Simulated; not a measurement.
**Al(100) / 1 layer LiF / Fe(100): current against voltage**

Aim: the current through Al(100) / 1 layer LiF / Fe(100) against voltage, with the density solved under bias.

Program: an electronic-structure code. Level of theory: plane-wave DFT, PBE+D3(BJ), PAW files, collinear spin; relaxation of a short slab with its lowest layers held; PAW set soft_1, in the first sound run; inputs show where later runs differ. Results are calculated unless marked as measured.

## Step 1: The structure

The cell holds 10 atoms: 4 Al, 1 F, 1 Li and 4 Fe. Cell: a = 2.862 Å, b = 2.862 Å, c = 31.184 Å, α = 90.0°, β = 90.0°, γ = 90.0°. It derives from LiF and Al and Fe. Vacuum lies along c.

## Step 2: Relaxation of a short slab

The distances at the junction aren't known in advance. A short slab of four layers a side finds them cheaply; its lowest layers are held. D3(BJ) dispersion is added in case the barrier binds weakly; it also acts between the metal's atoms, where it tends to overbind.

input.yaml

```yaml
crystal:
  lattice:
    - [2.862347037, 0.0, 0.0]
    - [0.0, 2.862347037, 0.0]
    - [0.0, 0.0, 31.1841910168]
  atoms:
    - { symbol: Al, position: [0.5, 0.5, 0.1924051837] }
    - { symbol: Al, position: [0.0, 0.0, 0.2573093846] }
    - { symbol: Al, position: [0.5, 0.5, 0.3222135856] }
    - { symbol: Al, position: [0.0, 0.0, 0.3871177865] }
    - { symbol: F, position: [0.0, 0.0, 0.4801136253] }
    - { symbol: Li, position: [0.5, 0.5, 0.4801136253] }
    - { symbol: Fe, position: [0.0, 0.0, 0.573109464], spin: 3.0 }
    - { symbol: Fe, position: [0.5, 0.5, 0.6192037175], spin: 3.0 }
    - { symbol: Fe, position: [0.0, 0.0, 0.665297971], spin: 3.0 }
    - { symbol: Fe, position: [0.5, 0.5, 0.7113922245], spin: 3.0 }
magnetization:
  spin_polarized: true
kpoints:
  mp_grid: { grid: [9, 9, 1] }
hamiltonian:
  xc: pbe
  dispersion: d3bj
  pseudopotentials: { kind: paw, paw: { folder: soft_1 } }
scf:
  occupations: { method: fermi_dirac, width: 0.1 }
relax:
  f_tol: 0.03
  max_steps: 80
  constraints: [{ sites: [0, 1] }]
output:
  write_potential: true
  write_density: true
  volumetric_format: npy
```

Run with:

```console
dft run input.yaml --threads 4 --pin off --max-ram 15360MiB --backend cpu --events-out ev --progress --plain --runs-dir out
```

Numbers of over 12 decimals in the logs are rounded to 6 here.

The log of the run:

```text
Engine: dft, aarch64-unknown-linux-gnu
Pseudopotentials: kind: paw
Pseudopotential: Al, paw, valence charge 3, recommended cutoff 420 eV (normal), soft_1/Al.paw
Pseudopotential: F, paw, valence charge 7, recommended cutoff 420 eV (normal), soft_1/F.paw
Pseudopotential: Li, paw, valence charge 3, recommended cutoff 420 eV (normal), soft_1/Li.paw
Pseudopotential: Fe, paw, valence charge 16, recommended cutoff 420 eV (normal), soft_1/Fe.paw
Functional definition: PBE
  parameter kappa = 0.804
  parameter beta = 0.066725
  exchange = pbe_x(kappa = kappa, mu = beta*pi^2/3)
  correlation = pbe_c(beta = beta)
Crystal: 10 atoms, lattice volume = 255.493 Å³
Basis set: ecut = 420 eV, 5021 PW (Γ), exchange–correlation on 40×40×432 points (8 copies of the dense FFT grid, shifted against one another)
Bands: 59, of which v1, the nominal top of the filled ones, is band 43 counted from 1 (42 counted from 0)
Symmetry: 8 space group operations
Space group: P4mm (ITA 99), of the structure as read, at distance tolerance 6.3e-5 Å
Magnetic group: BNS 99.163 (UNI 823), of the structure as read, at distance tolerance 6.3e-5 Å
k-points: 15 of 81
Non-local potential: Al, projectors of the file, l = 0: 2, l = 1: 2, l = 2: 1
Non-local potential: F, projectors of the file, l = 0: 2, l = 1: 2, l = 2: 1
Non-local potential: Li, projectors of the file, l = 0: 3, l = 1: 2, l = 2: 1
Non-local potential: Fe, projectors of the file, l = 0: 3, l = 1: 2, l = 2: 3, l = 3: 1
PAW form: soft (Blöchl's): semilocal exchange-correlation on the pseudo side does not see the compensation charge
PAW one-centre angular grid: Al, 110 points (default); XC on 64 Gauss nodes
PAW one-centre angular grid: F, 110 points (default); XC on 64 Gauss nodes
PAW one-centre angular grid: Li, 110 points (default); XC on 96 Gauss nodes
PAW one-centre angular grid: Fe, 590 points (default); XC on 64 Gauss nodes
Initial density: superposition of atomic densities (neutral atoms: chi_scale 0, normalization atom)
Starting moments: Σ|m| = 12 μB on 4 of 10 sites
Initial wavefunctions: pseudopotential atomic-orbital guess
Functional: x = pbe(κ = 0.804, μ = 0.219515), c = pbe(β = 0.066725)
SCF iter   1: F=—  HF=-21086.473444 eV  |F-HF|=—  |Δ(HF+E_count)|=         —  Δρ=2.92e-2 (↑2.11e-2 ↓2.92e-2)  dr2=2.54e1  dr2_m=4.36e-1  M=11.452 μB ∫|m|=11.565 μB  β_m=0.30  ethr=3.10e-3  ⟨swp⟩=11.1  Hψ=8936  notcnv=0  defer=7
Mixer restart at iter 1: flushing history
preconditioner: auto → LDOS  [metal: Δε(μ)=0.010 eV  Ē_g=6.317 eV  σ=0.100 eV  W_gap=0.03  n_scr=42 (ndim 8)  ℏωp=16.4 eV  f_vac=0.361  D(μ)=7.61/eV (n_scr^D=50)]
spin=Collinear: LDOS preconditioning applied to the charge; magnetization (m = ρ↑ − ρ↓) channel mixes plain (no charge-response kernel on spin).
SCF iter   2: F=—  HF=-21085.126399 eV  |F-HF|=—  |Δ(HF+E_count)|=    1.35e0  Δρ=1.70e-2 (↑1.24e-2 ↓1.70e-2)  dr2=4.32e0  dr2_m=2.76e-1  M=11.483 μB ∫|m|=11.675 μB  β_m=0.41  ethr=3.10e-3  ⟨swp⟩=3.0  Hψ=3305  notcnv=0  defer=56
SCF iter   3: F=—  HF=-21086.240217 eV  |F-HF|=—  |Δ(HF+E_count)|=    1.11e0  Δρ=9.70e-3 (↑5.15e-3 ↓9.70e-3)  dr2=2.90e0  dr2_m=7.36e-2  M=11.411 μB ∫|m|=11.711 μB  β_m=0.47  ethr=3.10e-3  ⟨swp⟩=3.0  Hψ=3214  notcnv=0  defer=49
SCF iter   4: F=—  HF=-21086.478085 eV  |F-HF|=—  |Δ(HF+E_count)|=   2.38e-1  Δρ=4.87e-3 (↑4.45e-3 ↓4.87e-3)  dr2=1.94e0  dr2_m=2.71e-2  M=11.331 μB ∫|m|=11.695 μB  β_m=0.54  ethr=3.10e-3  ⟨swp⟩=2.0  Hψ=2289  notcnv=0  defer=50
SCF iter   5: F=—  HF=-21086.683033 eV  |F-HF|=—  |Δ(HF+E_count)|=   2.05e-1  Δρ=2.13e-3 (↑1.65e-3 ↓2.13e-3)  dr2=5.33e-2  dr2_m=5.11e-3  M=11.117 μB ∫|m|=11.577 μB  β_m=0.53  ethr=2.25e-3  ⟨swp⟩=2.1  Hψ=2184  notcnv=0  defer=50
SCF iter   6: F=—  HF=-21086.695394 eV  |F-HF|=—  |Δ(HF+E_count)|=         —  Δρ=2.38e-3 (↑1.94e-3 ↓2.38e-3)  dr2=8.56e-2  dr2_m=1.04e-2  M=11.012 μB ∫|m|=11.487 μB  β_m=0.53  ethr=6.19e-5  ⟨swp⟩=2.1  Hψ=2782  notcnv=0  defer=50
SCF iter   7: F=—  HF=-21086.693884 eV  |F-HF|=—  |Δ(HF+E_count)|=   1.51e-3  Δρ=1.18e-3 (↑1.06e-3 ↓1.18e-3)  dr2=6.78e-3  dr2_m=2.79e-3  M=11.029 μB ∫|m|=11.501 μB  β_m=0.77  ethr=6.19e-5  ⟨swp⟩=1.3  Hψ=1813  notcnv=0  defer=51
SCF iter   8: F=—  HF=-21086.694173 eV  |F-HF|=—  |Δ(HF+E_count)|=   2.89e-4  Δρ=3.58e-4 (↑3.41e-4 ↓3.58e-4)  dr2=1.12e-3  dr2_m=7.32e-5  M=11.026 μB ∫|m|=11.499 μB  β_m=0.64  ethr=7.88e-6  ⟨swp⟩=2.0  Hψ=2452  notcnv=0  defer=50
SCF iter   9: F=—  HF=-21086.694059 eV  |F-HF|=—  |Δ(HF+E_count)|=   1.14e-4  Δρ=8.60e-5 (↑8.60e-5 ↓8.46e-5)  dr2=2.46e-4  dr2_m=8.12e-6  M=11.030 μB ∫|m|=11.503 μB  β_m=0.75  ethr=1.31e-6  ⟨swp⟩=2.0  Hψ=2316  notcnv=0  defer=50
SCF iter  10: F=—  HF=-21086.694076 eV  |F-HF|=—  |Δ(HF+E_count)|=   1.68e-5  Δρ=5.74e-5 (↑5.74e-5 ↓4.58e-5)  dr2=1.87e-5  dr2_m=1.88e-6  M=11.030 μB ∫|m|=11.501 μB  β_m=0.68  ethr=2.86e-7  ⟨swp⟩=2.0  Hψ=2160  notcnv=0  defer=50
SCF iter  11: F=-21086.694056 eV  HF=-21086.694076 eV  |F-HF|=2.02e-5  |Δ(HF+E_count)|=   1.20e-8  Δρ=5.36e-5 (↑2.94e-5 ↓5.36e-5)  dr2=2.11e-5  dr2_m=9.19e-7  M=11.029 μB ∫|m|=11.501 μB  ethr=2.18e-8  ⟨swp⟩=9.1  Hψ=13762  notcnv=0
WARN: dispersion: an atom stands within reach of a switch of its C6 between two reference coordination numbers of its element: through that C6 alone, e_disp changes by 0.025 eV or more while the distances to its neighbours run over a stretch of 0.05 Å that contains this geometry (sites counted from 0 in the run's list of atoms or, in a supercell that it derives, in that cell's: here a list of 10) — site 6 (Fe): coordination number 5.768 (about 5.22 to 6.32 with every neighbour 0.05 Å farther or nearer), switch near 5.393 between the references 9.138 (weight 1.00) and 1.648 (weight 0.00), e_disp changing by some 0.20 eV; [rest of the remark cut]
SCF 1 converged in 11 iterations: F = -21086.694056 eV  dr2 = 2.11e-5
  greatest PAW one-centre occupation: 1.001 electrons in one spin orbital (limit 2), on the Fe atom at site 6 (counted from 0), in its partial waves of l = 1
relax step   1: F+E_penalty+E_count = -21086.69405564 eV  Δ(F+E_penalty+E_count) = +0.000e0 eV  max|allowed force component| = 3.032e0 eV/Å  Δτ_max = 0.0000 Å  (11 SCF iters, dr2 threshold 2.25e-5 eV, accepted)
Initial density: handed on by an earlier stage of this run
Starting moments: Σ|m| = 12 μB on 4 of 10 sites; this step starts from the density that it was given
Initial wavefunctions: those handed on with the density
iter 1 solved again at ethr=1.98e-3 eV; its pass at ethr=3.10e-3 eV (dr2=1.70e0 eV) is discarded
[...]
relax step  13: F+E_penalty+E_count = -21087.04205962 eV  Δ(F+E_penalty+E_count) = -3.921e-4 eV  max|allowed force component| = 5.712e-2 eV/Å  Δτ_max = 0.0164 Å  (8 SCF iters, accepted)
relax step  14: F+E_penalty+E_count = -21087.04220124 eV  Δ(F+E_penalty+E_count) = -1.416e-4 eV  max|allowed force component| = 1.254e-1 eV/Å  Δτ_max = 0.0077 Å  (9 SCF iters, accepted)
relax step  15: F+E_penalty+E_count = -21087.04227970 eV  Δ(F+E_penalty+E_count) = -7.846e-5 eV  max|allowed force component| = 5.066e-2 eV/Å  Δτ_max = 0.0011 Å  (4 SCF iters, dr2 threshold 7.78e-6 eV, accepted)
SCF iter   1: F=—  HF=-21087.042319 eV  |F-HF|=—  |Δ(HF+E_count)|=         —  Δρ=6.56e-5 (↑6.13e-5 ↓6.56e-5)  dr2=6.93e-5  dr2_m=6.24e-6  M=10.881 μB ∫|m|=11.389 μB  β_m=0.65  ethr=1.49e-6  ⟨swp⟩=2.0  Hψ=3002  notcnv=0  defer=70
preconditioner: auto → LDOS  [metal: Δε(μ)=0.014 eV  Ē_g=5.827 eV  σ=0.100 eV  W_gap=0.04  n_scr=18 (ndim 8)  ℏωp=16.4 eV  f_vac=0.386  D(μ)=7.71/eV (n_scr^D=50)]
spin=Collinear: LDOS preconditioning applied to the charge; magnetization (m = ρ↑ − ρ↓) channel mixes plain (no charge-response kernel on spin).
SCF iter   2: F=—  HF=-21087.042316 eV  |F-HF|=—  |Δ(HF+E_count)|=   2.51e-6  Δρ=3.13e-5 (↑1.99e-5 ↓3.13e-5)  dr2=1.03e-5  dr2_m=6.23e-7  M=10.882 μB ∫|m|=11.390 μB  β_m=0.48  ethr=8.06e-8  ⟨swp⟩=1.9  Hψ=2384  notcnv=0  defer=70
SCF iter   3: F=—  HF=-21087.042318 eV  |F-HF|=—  |Δ(HF+E_count)|=   1.19e-6  Δρ=2.66e-5 (↑2.66e-5 ↓1.67e-5)  dr2=1.84e-6  dr2_m=7.96e-7  M=10.881 μB ∫|m|=11.389 μB  β_m=0.48  ethr=1.20e-8  ⟨swp⟩=2.0  Hψ=2427  notcnv=0  defer=70
SCF iter   4: F=—  HF=-21087.042318 eV  |F-HF|=—  |Δ(HF+E_count)|=   2.56e-9  Δρ=1.15e-5 (↑8.60e-6 ↓1.15e-5)  dr2=1.64e-6  dr2_m=1.92e-7  M=10.881 μB ∫|m|=11.389 μB  β_m=0.64  ethr=2.14e-9  ⟨swp⟩=2.0  Hψ=2538  notcnv=0  defer=70
SCF iter   5: F=—  HF=-21087.042318 eV  |F-HF|=—  |Δ(HF+E_count)|=   3.41e-7  Δρ=6.39e-6 (↑5.07e-6 ↓6.39e-6)  dr2=1.75e-7  dr2_m=4.99e-8  M=10.881 μB ∫|m|=11.389 μB  β_m=0.59  ethr=1.91e-9  ⟨swp⟩=1.6  Hψ=1918  notcnv=0  defer=70
SCF iter   6: F=—  HF=-21087.042318 eV  |F-HF|=—  |Δ(HF+E_count)|=   7.11e-8  Δρ=2.64e-6 (↑2.64e-6 ↓2.40e-6)  dr2=1.95e-8  dr2_m=1.28e-8  M=10.881 μB ∫|m|=11.389 μB  β_m=0.79  ethr=2.03e-10  ⟨swp⟩=2.0  Hψ=2550  notcnv=0  defer=70
SCF iter   7: F=—  HF=-21087.042318 eV  |F-HF|=—  |Δ(HF+E_count)|=   9.83e-9  Δρ=3.64e-6 (↑1.66e-6 ↓3.64e-6)  dr2=1.15e-7  dr2_m=3.89e-9  M=10.881 μB ∫|m|=11.389 μB  β_m=0.70  ethr=2.26e-11  ⟨swp⟩=3.0  Hψ=3578  notcnv=0  defer=70
SCF iter   8: F=-21087.042318 eV  HF=-21087.042318 eV  |F-HF|=3.36e-8  |Δ(HF+E_count)|=   1.59e-9  Δρ=1.27e-6 (↑5.83e-7 ↓1.27e-6)  dr2=3.44e-8  dr2_m=5.44e-10  M=10.881 μB ∫|m|=11.389 μB  ethr=2.26e-11  ⟨swp⟩=6.8  Hψ=10360  notcnv=0
WARN: dispersion: an atom stands within reach of a switch of its C6 between two reference coordination numbers of its element: through that C6 alone, e_disp changes by 0.025 eV or more while the distances to its neighbours run over a stretch of 0.05 Å that contains this geometry (sites counted from 0 in the run's list of atoms or, in a supercell that it derives, in that cell's: here a list of 10) — site 9 (Fe): coordination number 5.328 (about 4.83 to 5.82 with every neighbour 0.05 Å farther or nearer), switch near 5.393 between the references 1.648 (weight 0.98) and 9.138 (weight 0.02), e_disp changing by some 0.15 eV. [rest of the remark cut]
SCF 16 converged in 8 iterations: F = -21087.042318 eV  dr2 = 3.44e-8
relax step  16: F+E_penalty+E_count = -21087.04231803 eV  Δ(F+E_penalty+E_count) = -3.833e-5 eV  max|allowed force component| = 1.863e-2 eV/Å  Δτ_max = 0.0020 Å  (8 SCF iters, accepted)
NSCF: frozen V_eff on 15 k-points
the band table was solved once a step of the walk had ended and its energy, with any forces and stress, was formed, with the checks that follow a solve (9078 applications of the Hamiltonian). They found nothing against the state; the energy, forces and stress were not computed again (output.eigenvalues in the input reference)
WARN: The output density's exchange-correlation potential varies sharply where the density is thin. Do not read a vacuum level from v_tot or v_xc, or from such a field of the output density. On a cell that repeats whose density bears no net charge and no dipole along the vacuum's axis use v_es (v_loc + v_h of the components); under efield.dipole_correction with no amplitude use v_es + v_field, which holds any externa [...]
SCF converged after 8 iterations
Magnetization: 10.8810 μB (48.4405 up, 37.5595 down)
Absolute magnetization: 11.3894 μB (∫|ρ↑−ρ↓|, with the PAW one-centre terms)
Spin contamination: 0.3400 ħ² per cell (⟨S²⟩ above its minimum at these occupations)
Per-site moments (μB) at R_I (Å): [(-0.000332999, 1.180718), (-0.00027259, 1.180718), (-0.000272347, 1.180718), (-0.000605256, 1.180718), (0.026204, 0.841428), (-0.00189525, 0.841428), (2.780772, 0.879512), (2.452000, 1.003697), (2.504764, 1.028671), (2.973194, 1.028671)]
Free energy (F): -21087.042318 eV
Harris-Foulkes:  -21087.042318 eV  (|F-HF|=3.36e-8)
Internal energy: -21086.795826 eV  (E = F + TS)
E sigma→0 (E₀):  -21086.919072 eV
Entropy (-TS):   -0.246492 eV (-24.649 meV/atom)
Fermi energy:    3.874183 eV
--- Per-component energies (eV) ---
  E_band       = -1935.807578
  E_kinetic    = 1611.708976
  E_local      = -175718.952304  (includes V_loc(G=0)·N_el)
  E_nonlocal   = 1276.899395
  E_hartree    = 86547.057906
  E_xc         = -671.185116
  E_vxc        = -784.466068  (∫ρ·V_xc dr)
  E_paw        = -7640.672383  (= ΣΔE_a)
  E_vpaw       = -1415.167706  (= ΣTr[D̂ρ^β])
  E_aug_tail   = -0.003157  (compensation charges beyond the density's cutoff)
  E_ewald      = 73510.844907
  E_disp       = -2.494050  (pairwise vdW)
  E_smearing   = -0.246492  (= −TS)
  E_closure    = 0.000000  (closes the sum)
  Σ components = -21087.042318   (vs F -21087.042318, Δ=0.00e0)
--- Forces (eV/Å), atoms counted from 1 ---
  atom   1  Al    -0.00000000     0.00000000    -0.09563920
  atom   2  Al     0.00000000    -0.00000000     0.09510809
  atom   3  Al    -0.00000000    -0.00000000    -0.00057064
  atom   4  Al     0.00000000     0.00000000     0.00055039
  atom   5  F     -0.00000000    -0.00000000    -0.00566372
  atom   6  Li     0.00000000     0.00000000     0.00227319
  atom   7  Fe     0.00000000    -0.00000000     0.00815901
  atom   8  Fe    -0.00000000     0.00000000    -0.01862527
  atom   9  Fe     0.00000000    -0.00000000     0.00268137
  atom  10  Fe     0.00000000     0.00000000     0.01181600
  max |Σ_I F_I| component: 8.92e-5 eV/Å
--- Band table (eV; the first three rows and the last of 30) ---
  k-point 0 ↑: bands = [... 39 lower, 1.9006, 2.0851, 2.0851, 2.2580, 2.7450, 2.8215, 3.2073, 3.2073, ... 12 higher]
  k-point 1 ↑: bands = [... 39 lower, 1.9608, 2.1702, 2.3255, 2.3462, 2.6075, 2.7807, 3.0440, 3.3465, ... 12 higher]
  k-point 2 ↑: bands = [... 39 lower, 2.2509, 2.4057, 2.4706, 2.5117, 2.5468, 2.6530, 2.8242, 3.3934, ... 12 higher]
  k-point 14 ↓: bands = [... 39 lower, 4.7603, 4.8791, 4.9468, 5.1599, 5.2641, 5.3898, 5.5109, 5.7168, ... 12 higher]
--- Relaxed structure (16 steps of the walk, 14 accepted, 0 SCFs on fresh bases) ---
  F+E_penalty+E_count = -21087.04231803 eV   max|allowed force component| = 1.863e-2 eV/Å
  atoms:
    - { symbol: Al, position: [0.5, 0.5, 0.192405] }
    - { symbol: Al, position: [0.0, 0.0, 0.257309] }
    - { symbol: Al, position: [0.5, 0.5, 0.324089] }
    - { symbol: Al, position: [5.0649923743932805e-18, 0, 0.389511] }
    - { symbol: F, position: [1.7300688003551358e-17, 0, 0.488287] }
    - { symbol: Li, position: [0.5, 0.5, 0.480151] }
    - { symbol: Fe, position: [-3.4819019736293964e-17, 0, 0.556660] }
    - { symbol: Fe, position: [0.5, 0.5, 0.599968] }
    - { symbol: Fe, position: [-3.887193303884229e-17, 0, 0.646934] }
    - { symbol: Fe, position: [0.5, 0.5, 0.693650] }
```

The job ended after 3.4 min (4 threads of Arm Neoverse V1, shared host; peak memory 0.9 GiB; 13 min of CPU time).

Relaxation path:

| step | energy less that of the first step (eV) | largest force component (eV/Å) |
| --- | --- | --- |
| 1 | 0.0000 | 3.0322 |
| 2 | 0.0458 | 1.2891 |
| 3 | -0.0772 | 0.9440 |
| 4 | -0.1464 | 0.8508 |
| 5 | -0.2369 | 0.7702 |
| 6 | -0.3204 | 0.5512 |
| 7 | -0.2985 | 5.6545 |
| 8 | -0.3283 | 0.5892 |
| 9 | -0.3419 | 0.3623 |
| 10 | -0.3454 | 0.1006 |
| 11 | -0.3466 | 0.3299 |
| 12 | -0.3476 | 0.0812 |
| 13 | -0.3480 | 0.0571 |
| 14 | -0.3481 | 0.1254 |
| 15 | -0.3482 | 0.0507 |
| 16 | -0.3483 | 0.0186 |

Relaxation steps 2, 7 were tried and not accepted.

Forces are held to the 8 operations that the run works with; a distortion that breaks them can't arise in this run.

The atoms that moved most (Å):

```
atom     dx     dy      dz  length
 Fe8  0.000  0.000  -0.600   0.600
 Fe9  0.000  0.000  -0.573   0.573
Fe10  0.000  0.000  -0.553   0.553
 Fe7  0.000  0.000  -0.513   0.513
  F5  0.000  0.000   0.255   0.255
 Al4  0.000  0.000   0.075   0.075
 Al3  0.000  0.000   0.058   0.058
```

Numbers from this step:

| Item | Value |
| --- | --- |
| free energy | -21087.0423 eV |
| energy at zero smearing | -21086.9191 eV |
| Fermi energy | 3.874 eV |
| magnetization | 10.88 μB |
| absolute magnetization | 11.39 μB |

One spacing between layers goes from 2.90 Å at the start to 2.13 Å. The largest force component on a free atom ends at 0.019 eV/Å, under the tolerance of 0.03, after 16 steps.

(Part 1 of 2 ends here.)

[Logs are printed without paths, hosts, clocks, repeated set-up lines and the standing remarks that a program may print on its own settings, such as how far it seeks lower states.]

[Hosts, paths, dates, database ids (printed as entryN), source tags and the programs' standing remarks are cut or masked in the printed files.]
